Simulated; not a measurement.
# Convergence of a linear-scaling basis for diamond-structure Si, size series (64 atoms)

Wanted: errors and times of a linear-scaling basis for diamond-structure Si, size series (64 atoms). A setting counts as converged where the r.m.s. difference of forces stays under 1 % of the r.m.s. force.

Program: an electronic-structure code. Level of theory: Kohn-Sham DFT, PBE, PAW (set soft_2), plane waves. Results are calculated unless marked as measured.

**1. The structure**

The cell holds 64 atoms: 64 Si. Its edges and angles: a = 10.862 Å, b = 10.862 Å, c = 10.862 Å, α = 90.0°, β = 90.0°, γ = 90.0°. It derives from Si (diamond-structure), repeated 2×2×2. Diamond-structure Si (a = 5.431 Å), 2 x 2 x 2 conventional cells; every coordinate displaced by a Gaussian of 0.05 Å.

What the set-up can't give: The Brillouin zone is sampled at Γ only, in a cell whose shortest periodic width is 11 Å.

**2. Plane-wave single point**

The first run uses the default basis; a harder plane-wave run follows as the reference for the support functions.

input.yaml

```yaml
crystal:
  lattice:
    - [10.862, 0.0, 0.0]
    - [0.0, 10.862, 0.0]
    - [0.0, 0.0, 10.862]
  atoms:
    - { symbol: Si, position: [0.99533, 0.99994, 0.99277] }
    - { symbol: Si, position: [0.12696, 0.12429, 0.1264] }
    - { symbol: Si, position: [0.99322, 0.24961, 0.25257] }
    - { symbol: Si, position: [0.1252, 0.36758, 0.38281] }
    - { symbol: Si, position: [0.2477, 0.00456, 0.24686] }
    - { symbol: Si, position: [0.38095, 0.12813, 0.37958] }
    - { symbol: Si, position: [0.25606, 0.25274, 0.9991] }
    - { symbol: Si, position: [0.37749, 0.37047, 0.12687] }
    - { symbol: Si, position: [0.00351, 0.00106, 0.49773] }
    - { symbol: Si, position: [0.12868, 0.12697, 0.62361] }
    - { symbol: Si, position: [0.99679, 0.24262, 0.75316] }
    - { symbol: Si, position: [0.1221, 0.37758, 0.87526] }
    - { symbol: Si, position: [0.24761, 0.00189, 0.75962] }
    - { symbol: Si, position: [0.38551, 0.12171, 0.87194] }
    - { symbol: Si, position: [0.25531, 0.25408, 0.49695] }
    - { symbol: Si, position: [0.37626, 0.37505, 0.6235] }
    - { symbol: Si, position: [0.00502, 0.50971, 0.99868] }
    - { symbol: Si, position: [0.13127, 0.62954, 0.12643] }
    - { symbol: Si, position: [0.00063, 0.74648, 0.25164] }
    - { symbol: Si, position: [0.11337, 0.86621, 0.37427] }
    - { symbol: Si, position: [0.24719, 0.49187, 0.24651] }
    - { symbol: Si, position: [0.37308, 0.62356, 0.37532] }
    - { symbol: Si, position: [0.24599, 0.74971, 0.00109] }
    - { symbol: Si, position: [0.37259, 0.87856, 0.12788] }
    - { symbol: Si, position: [0.00072, 0.49734, 0.49667] }
    - { symbol: Si, position: [0.12115, 0.62727, 0.62939] }
    - { symbol: Si, position: [0.99959, 0.75121, 0.75563] }
    - { symbol: Si, position: [0.12695, 0.87666, 0.87445] }
    - { symbol: Si, position: [0.2506, 0.50524, 0.75774] }
    - { symbol: Si, position: [0.3788, 0.62357, 0.87201] }
    - { symbol: Si, position: [0.24989, 0.74992, 0.51264] }
    - { symbol: Si, position: [0.37838, 0.8733, 0.6283] }
    - { symbol: Si, position: [0.49579, 0.00098, 0.00397] }
    - { symbol: Si, position: [0.6218, 0.11743, 0.11653] }
    - { symbol: Si, position: [0.4916, 0.24375, 0.26093] }
    - { symbol: Si, position: [0.62974, 0.37434, 0.38309] }
    - { symbol: Si, position: [0.75265, 0.00049, 0.23864] }
    - { symbol: Si, position: [0.88044, 0.12661, 0.36955] }
    - { symbol: Si, position: [0.74915, 0.24712, 0.99834] }
    - { symbol: Si, position: [0.87405, 0.37183, 0.12809] }
    - { symbol: Si, position: [0.49352, 0.99974, 0.50045] }
    - { symbol: Si, position: [0.62943, 0.11662, 0.62935] }
    - { symbol: Si, position: [0.5028, 0.24749, 0.75264] }
    - { symbol: Si, position: [0.62203, 0.38162, 0.87271] }
    - { symbol: Si, position: [0.74866, 0.9986, 0.75638] }
    - { symbol: Si, position: [0.86833, 0.12749, 0.86971] }
    - { symbol: Si, position: [0.75262, 0.24352, 0.50457] }
    - { symbol: Si, position: [0.87069, 0.37965, 0.62611] }
    - { symbol: Si, position: [0.50732, 0.50172, 0.99604] }
    - { symbol: Si, position: [0.62544, 0.62761, 0.124] }
    - { symbol: Si, position: [0.50522, 0.7442, 0.25002] }
    - { symbol: Si, position: [0.62324, 0.87596, 0.37282] }
    - { symbol: Si, position: [0.75351, 0.4958, 0.25225] }
    - { symbol: Si, position: [0.87307, 0.62981, 0.37002] }
    - { symbol: Si, position: [0.75703, 0.7518, 0.99343] }
    - { symbol: Si, position: [0.88726, 0.87773, 0.12319] }
    - { symbol: Si, position: [0.49937, 0.49773, 0.49797] }
    - { symbol: Si, position: [0.6289, 0.62542, 0.62084] }
    - { symbol: Si, position: [0.50115, 0.75789, 0.7519] }
    - { symbol: Si, position: [0.6183, 0.8691, 0.87591] }
    - { symbol: Si, position: [0.74857, 0.49777, 0.76058] }
    - { symbol: Si, position: [0.87151, 0.62143, 0.87622] }
    - { symbol: Si, position: [0.74355, 0.75373, 0.50401] }
    - { symbol: Si, position: [0.87111, 0.87543, 0.61925] }
kpoints:
  mp_grid: { grid: [1, 1, 1] }
hamiltonian:
  xc: pbe
scf:
  occupations: { method: fixed }
output:
  forces: true
  stress: true
  populations: true
  dos:
    method: { smearing: { sigma: 0.15 } }
    de: 0.1
    projected: { site_lists: { Si: [Si] } }
  eigenvalues: true
  write_density: true
  write_potential: true
  volumetric_format: npy
  elf: true
```

On the command line:

```console
> dft run input.yaml --threads 4 --pin off --max-ram 8192MiB --backend cpu --events-out ev --progress --plain --runs-dir out
```

Numbers of over 12 decimals in the logs are rounded to 6 here.

The log of the run:

```text
Engine: dft, aarch64-unknown-linux-gnu
Pseudopotentials: kind: paw
Pseudopotential: Si, paw, valence charge 4, recommended cutoff 420 eV (normal), Si.paw
Functional definition: PBE
  parameter kappa = 0.804
  parameter beta = 0.066725
  exchange = pbe_x(kappa = kappa, mu = beta*pi^2/3)
  correlation = pbe_c(beta = beta)
Crystal: 64 atoms, lattice volume = 1281.532 Å³
Basis set: ecut = 420 eV, 25173 PW (Γ), exchange–correlation on 150×150×150 points (8 copies of the dense FFT grid, shifted against one another)
Bands: 192, of which v1, the nominal top of the filled ones, is band 128 counted from 1 (127 counted from 0)
Symmetry: 1 space group operations
Space group: P1 (ITA 1), of the structure as read, at distance tolerance 1.1e-4 Å
k-points: 1
Non-local potential: Si, projectors of the file, l = 0: 2, l = 1: 2, l = 2: 2
PAW form: soft (Blöchl's): semilocal exchange-correlation on the pseudo side does not see the compensation charge
PAW one-centre angular grid: Si, 110 points (default); XC on 64 Gauss nodes
Initial density: superposition of atomic densities (neutral atoms: chi_scale 0, normalization atom), corrected by the library's trained network
Initial wavefunctions: pseudopotential atomic-orbital guess
Functional: x = pbe(κ = 0.804, μ = 0.219515), c = pbe(β = 0.066725)
SCF iter   1: F=—  HF=-40681.785251 eV  |F-HF|=—  |Δ(HF+E_count)|=         —  Δρ=2.47e-3  dr2=1.23e-1  ethr=1.77e-3  ⟨swp⟩=5.0  Hψ=713  notcnv=0  defer=58
preconditioner: auto → Resta (q_TF=auto, 2.086 Å⁻¹)  ε∞=5.3  [insulator: Δε(μ)=0.467 eV  Ē_g=7.982 eV  n_scr=202 (ndim 8)  ℏωp=16.6 eV  f_vac=0.000  ε∞_Penn≈5.3]
SCF iter   2: F=—  HF=-40681.766180 eV  |F-HF|=—  |Δ(HF+E_count)|=   1.91e-2  Δρ=1.50e-3  dr2=4.75e-2  ethr=4.79e-5  ⟨swp⟩=1.0  Hψ=221  notcnv=0  defer=62
SCF iter   3: F=—  HF=-40681.757267 eV  |F-HF|=—  |Δ(HF+E_count)|=   8.91e-3  Δρ=2.50e-4  dr2=6.55e-4  ethr=1.85e-5  ⟨swp⟩=2.0  Hψ=222  notcnv=0  defer=62
SCF iter   4: F=—  HF=-40681.757906 eV  |F-HF|=—  |Δ(HF+E_count)|=   6.39e-4  Δρ=8.62e-5  dr2=1.18e-4  ethr=2.56e-7  ⟨swp⟩=2.0  Hψ=262  notcnv=0  defer=59
SCF iter   5: F=—  HF=-40681.758115 eV  |F-HF|=—  |Δ(HF+E_count)|=   2.09e-4  Δρ=1.62e-5  dr2=1.05e-5  ethr=4.60e-8  ⟨swp⟩=2.0  Hψ=262  notcnv=0  defer=58
SCF iter   6: F=—  HF=-40681.757513 eV  |F-HF|=—  |Δ(HF+E_count)|=   6.02e-4  Δρ=4.37e-6  dr2=3.41e-7  ethr=4.10e-9  ⟨swp⟩=2.0  Hψ=262  notcnv=0  defer=58
SCF iter   7: F=-40681.757514 eV  HF=-40681.757514 eV  |F-HF|=2.92e-8  |Δ(HF+E_count)|=   4.86e-7  Δρ=1.05e-6  dr2=1.95e-8  ethr=3.91e-11  ⟨swp⟩=30.0  Hψ=2125  notcnv=0
SCF 1 converged in 7 iterations: F = -40681.757514 eV  dr2 = 1.95e-8
  greatest PAW one-centre occupation: 0.634 electrons in one spin orbital (limit 2), on the Si atom at site 5 (counted from 0), in its partial waves of l = 0
SCF converged after 7 iterations
Free energy (F): -40681.757514 eV
Harris-Foulkes:  -40681.757514 eV  (|F-HF|=2.92e-8)
Internal energy: -40681.757514 eV  (E = F + TS)
E sigma→0 (E₀):  -40681.757514 eV
Fermi energy:    6.395940 eV
--- Per-component energies (eV) ---
  E_band       = 313.968637
  E_kinetic    = 2612.063748
  E_local      = -1791.526334  (includes V_loc(G=0)·N_el)
  E_nonlocal   = 1664.942743
  E_hartree    = 495.099455
  E_xc         = -3536.432383
  E_vxc        = -2997.786710  (∫ρ·V_xc dr)
  E_paw        = -32824.023561  (= ΣΔE_a)
  E_vpaw       = -163.923180  (= ΣTr[D̂ρ^β])
  E_aug_tail   = 0.000381  (compensation charges beyond the density's cutoff)
  E_ewald      = -7301.881562
  E_smearing   = -0.000000  (= −TS)
  E_closure    = 0.000000  (closes the sum)
  Σ components = -40681.757514   (vs F -40681.757514, Δ=0.00e0)
--- Forces (eV/Å), atoms counted from 1 ---
  atom   1  Si     0.96558021     0.84425585     0.20767465
  atom   2  Si    -0.79899923     0.74005077    -0.95673876
  atom   3  Si     1.71711179     0.29628559    -0.58862023
  atom   4  Si    -0.52581137     0.64058930    -1.42763136
  atom   5  Si     0.08673467    -0.82330509     1.48467629
  atom   6  Si    -2.07848293    -1.31631725     0.21737638
  atom   7  Si    -0.45696940    -0.57989814    -0.32909587
  atom   8  Si     0.47475873     0.49857381    -0.20210964
  atom   9  Si    -0.49762412    -0.04842257     0.07181715
  atom  10  Si     0.04849883    -0.17659981     0.24207369
  atom  11  Si     0.46922284     1.43347719    -0.99716568
  atom  12  Si     0.34995667    -0.49538424     0.20747098
  atom  13  Si     0.86014258     0.08185455    -1.45660948
  atom  14  Si    -1.34134543     0.55058652     0.71592651
[...]
atom  63  Si     0.71860876    -0.13198361    -1.25673721
  atom  64  Si     0.71118199     0.43928914     1.16922928
  max |Σ_I F_I| component: 4.09e-6 eV/Å
--- Stress (GPa, compression-positive) ---
        3.440363       0.787669      -0.080820
        0.787669       3.503742      -0.313976
       -0.080820      -0.313976       3.369908
  P = ⅓ Tr σ = 3.4380 GPa (34.380 kbar)
--- Band table (eV) ---
  k-point 0: bands = ["-5.7290", "-4.7667", "-4.7405", "-4.6479", [... 176 levels ...], "10.4961", "10.5528", "10.5617", "10.5710", "10.5920", "10.6217", "10.8203", "10.8565", "10.9083", "10.9479", "10.9689", "10.9726"]
--- Löwdin populations: 64 sites ---
  site symbol       q [e]
     0     Si      3.9670
     1     Si      3.9756
     2     Si      3.9581
[...]
63     Si      3.9754
  spilling = 0.009334 (of n_electrons = 256.000000)
```

Run time: 8.3 s. Hardware: 4 threads of Arm Neoverse V2, shared host; peak memory 1 GiB.

The run gave:

| Property | Result |
| --- | --- |
| free energy | -40681.7575 eV |
| free energy per atom | -635.6525 eV/atom |
| SCF cycles | 7 |
| pressure | 3.438 GPa |
| r.m.s. force component | 0.8084 eV/Å |
| longest force | 3.326 eV/Å |
| Fermi energy | 6.396 eV |
| gap (highest filled to lowest empty level) | 0.4435 eV |
| spilling of the projection | 0.009334 |

The r.m.s. force component of 0.81 eV/Å sets the scale for the differences below.

**3. Plane waves at 750 eV (750 eV)**

The grid of the support functions holds more waves than the default cutoff, so they are judged against a harder plane-wave run.

input.yaml, the sections that differ from step 2:

```yaml
output:
  forces: true
  eigenvalues: true
basis:
  ecutwfc: "750 eV"
# crystal, kpoints, hamiltonian, scf: as in step 2
```

The log of the run:

```text
[...]
Crystal: 64 atoms, lattice volume = 1281.532 Å³
Basis set: ecut = 750 eV, 59813 PW (Γ), exchange–correlation on 200×200×200 points (8 copies of the dense FFT grid, shifted against one another)
Bands: 192, of which v1, the nominal top of the filled ones, is band 128 counted from 1 (127 counted from 0)
Symmetry: 1 space group operations
[...]
k-points: 1
[...]
SCF iter   1: F=—  HF=-40681.801909 eV  |F-HF|=—  |Δ(HF+E_count)|=         —  Δρ=2.47e-3  dr2=1.23e-1  ethr=1.77e-3  ⟨swp⟩=5.0  Hψ=713  notcnv=0  defer=58
[...]
SCF iter   3: F=—  HF=-40681.773705 eV  |F-HF|=—  |Δ(HF+E_count)|=   8.92e-3  Δρ=2.46e-4  dr2=6.39e-4  ethr=1.85e-5  ⟨swp⟩=2.0  Hψ=222  notcnv=0  defer=18
automatic band count: iteration 3 solves 148 bands in place of 192: the levels show a gap, and the empty bands left out lie too high to hold charge; the band table lists the bands solved (type scf.n_extra_bands for more)
SCF iter   4: F=—  HF=-40681.774403 eV  |F-HF|=—  |Δ(HF+E_count)|=   6.98e-4  Δρ=8.42e-5  dr2=1.16e-4  ethr=2.50e-7  ⟨swp⟩=2.0  Hψ=262  notcnv=0  defer=16
[...]
SCF iter   7: F=-40681.773890 eV  HF=-40681.773890 eV  |F-HF|=2.08e-8  |Δ(HF+E_count)|=   4.29e-7  Δρ=8.96e-7  dr2=1.52e-8  ethr=3.91e-11  ⟨swp⟩=15.0  Hψ=736  notcnv=0
SCF 1 converged in 7 iterations: F = -40681.773890 eV  dr2 = 1.52e-8
[...]
SCF converged after 7 iterations
Free energy (F): -40681.773890 eV
[...]
Internal energy: -40681.773890 eV  (E = F + TS)
E sigma→0 (E₀):  -40681.773890 eV
Fermi energy:    6.395768 eV
[...]
Σ components = -40681.773890   (vs F -40681.773890, Δ=0.00e0)
--- Forces (eV/Å), atoms counted from 1 ---
  atom   1  Si     0.96562909     0.84420422     0.20779687
  atom   2  Si    -0.79894574     0.74005477    -0.95673919
  atom   3  Si     1.71712171     0.29624127    -0.58860701
  atom   4  Si    -0.52581644     0.64067219    -1.42768291
[...]
atom  64  Si     0.71118031     0.43929596     1.16929611
  max |Σ_I F_I| component: 3.58e-6 eV/Å
--- Band table (eV) ---
[...]
```

Run time: 9 s. Hardware: 4 threads; peak memory 2 GiB.

Forces differ from the reference by 0.042 meV/Å r.m.s., 0.0052 % of their size, well within a tolerance of 1 %; the energy by -0.26 meV/atom.

**4. Support functions medium**

With localised support functions most steps grow linearly with size, though the diagonalisation grows faster unless the density matrix is cut; this run measures error and cost at this size. Besides, the program derives a nominal cutoff of 420 eV for this run, against the reference's 750.

This step: Kohn-Sham DFT, PBE, PAW (set soft_2), localised support functions (medium).

input.yaml, the sections that differ from step 3:

```yaml
scf:
  occupations: { method: fixed }
  eigensolver: { kind: { support_functions: { accuracy: medium } } }
  max_iter: 150
# crystal, kpoints, hamiltonian, output: as in step 3
# basis: removed
```

The log of the run:

```text
Warning: scf.eigensolver.kind.support_functions: disabling space-group detection — the functions' gradient is summed over unrotated k-points, so no spatial operation reduces the k-mesh or symmetrises the density; time reversal is kept, so that k and −k are solved as one point where they differ and the mesh holds both, and exact exchange and, on two spinor components, a DFT+U term hold to it where the run has them: [...]
settings of this run that can trade accuracy for cost: scf.eigensolver.kind.support_functions [...]
[...]
Crystal: 64 atoms, lattice volume = 1281.532 Å³
Basis set: ecut = 420 eV, 25173 PW (Γ), exchange–correlation on 150×150×150 points (8 copies of the dense FFT grid, shifted against one another)
Bands: 154, of which v1, the nominal top of the filled ones, is band 128 counted from 1 (127 counted from 0)
Symmetry: 1 space group operations
k-points: 1
[...]
SCF iter   1: F=—  HF=-40673.342400 eV  |F-HF|=—  |Δ(HF+E_count)|=         —  Δρ=4.15e-2  dr2=1.99e1  ethr=1.00e-1
[...]
SCF iter   8: F=—  HF=-40681.767167 eV  |F-HF|=—  |Δ(HF+E_count)|=   1.15e-3  Δρ=1.47e-5  dr2=4.17e-6  ethr=9.99e-9  κ⁻¹=7.0e-8(r=6)
SCF iter   9: F=-40681.767977 eV  HF=-40681.767977 eV  |F-HF|=1.86e-7  |Δ(HF+E_count)|=   8.10e-4  Δρ=4.60e-6  dr2=4.79e-7  ethr=1.63e-9
SCF 1 converged in 9 iterations: F = -40681.774101 eV  dr2 = 4.79e-7
[...]
SCF converged after 9 iterations
Stability not checked: this state was not tested for a lower state beside it, because the mixer in use, unlike msr1, does not test its closes by its own steps (another_mixer; see scf.mixing.algorithm and scf.lower_state_search)
Free energy (F): -40681.774101 eV
[...]
Internal energy: -40681.774101 eV  (E = F + TS)
E sigma→0 (E₀):  -40681.774101 eV
Fermi energy:    6.395911 eV
[...]
Σ components = -40681.774101   (vs F -40681.774101, Δ=0.00e0)
--- Forces (eV/Å), atoms counted from 1 ---
  atom   1  Si     0.96564283     0.84414368     0.20792399
  atom   2  Si    -0.79900367     0.73999153    -0.95669436
  atom   3  Si     1.71721453     0.29611485    -0.58859293
  atom   4  Si    -0.52567799     0.64083734    -1.42780604
[...]
atom  64  Si     0.71118232     0.43928433     1.16947088
  max |Σ_I F_I| component: 1.04e-3 eV/Å
--- Band table (eV) ---
[...]
```

Run time: 27 s. Hardware: 4 threads; peak memory 1.9 GiB.

The program notes that the band table was not solved further than the SCF left it and it switched symmetry off.

Keys that differ from the reference: basis.ecutwfc removed, support_functions.accuracy = "medium" and scf.max_iter = 150.

Forces differ from the reference by 0.094 meV/Å r.m.s., 0.012 % of their size, well within a tolerance of 1 %. It took 3.0 times the reference's time (shared host, so rough). The two runs also began from different starting densities, which bears on cycles and time.

**5. Support functions low**

The cell is solved in localised support functions. Besides, the program derives a nominal cutoff of 420 eV for this run, against the reference's 750.

This step: Kohn-Sham DFT, PBE, PAW (set soft_2), localised support functions (low).

input.yaml, the sections that differ from step 4:

```yaml
scf:
  occupations: { method: fixed }
  eigensolver: { kind: { support_functions: { accuracy: low } } }
  max_iter: 150
# crystal, kpoints, hamiltonian, output: as in step 4
```

The log of the run:

```text
[...]
Crystal: 64 atoms, lattice volume = 1281.532 Å³
Basis set: ecut = 420 eV, 25173 PW (Γ), exchange–correlation on 150×150×150 points (8 copies of the dense FFT grid, shifted against one another)
Bands: 154, of which v1, the nominal top of the filled ones, is band 128 counted from 1 (127 counted from 0)
Symmetry: 1 space group operations
k-points: 1
[...]
SCF iter   1: F=—  HF=-40673.342400 eV  |F-HF|=—  |Δ(HF+E_count)|=         —  Δρ=4.15e-2  dr2=1.99e1  ethr=1.00e-1
[...]
SCF iter   7: F=—  HF=-40681.766016 eV  |F-HF|=—  |Δ(HF+E_count)|=   2.03e-3  Δρ=3.34e-5  dr2=2.56e-5  ethr=1.69e-7  κ⁻¹=9.8e-7(r=5)
SCF iter   8: F=-40681.767166 eV  HF=-40681.767167 eV  |F-HF|=1.45e-6  |Δ(HF+E_count)|=   1.15e-3  Δρ=1.47e-5  dr2=4.17e-6  ethr=9.99e-9
SCF 1 converged in 8 iterations: F = -40681.774100 eV  dr2 = 4.17e-6
[...]
SCF converged after 8 iterations
[...]
Free energy (F): -40681.774100 eV
[...]
Internal energy: -40681.774100 eV  (E = F + TS)
E sigma→0 (E₀):  -40681.774100 eV
Fermi energy:    6.395529 eV
[...]
Σ components = -40681.774100   (vs F -40681.774100, Δ=0.00e0)
--- Forces (eV/Å), atoms counted from 1 ---
  atom   1  Si     0.96566242     0.84416841     0.20793515
  atom   2  Si    -0.79908610     0.74001244    -0.95672524
  atom   3  Si     1.71730392     0.29615025    -0.58862835
  atom   4  Si    -0.52567752     0.64090586    -1.42785719
[...]
atom  64  Si     0.71119537     0.43927666     1.16953266
  max |Σ_I F_I| component: 8.58e-4 eV/Å
--- Band table (eV) ---
[...]
```

It took 25 s on 4 threads; peak memory 1.9 GiB; 96 s of CPU time.

Keys that differ from the reference: basis.ecutwfc removed, support_functions.accuracy = "low" and scf.max_iter = 150.

Forces differ from the reference by 0.12 meV/Å r.m.s., 0.014 % of their size, well within a tolerance of 1 %. It took 2.7 times the reference's time (shared host, so rough). The two runs also began from different starting densities, which bears on cycles and time.

[end of part 1 of 3]

[Logs are printed without paths, hosts, clocks, repeated set-up lines and the standing remarks that a program may print on its own settings, such as how far it seeks lower states.]

[Hosts, paths, dates, database ids (printed as entryN), source tags and the programs' standing remarks are cut or masked in the printed files.]
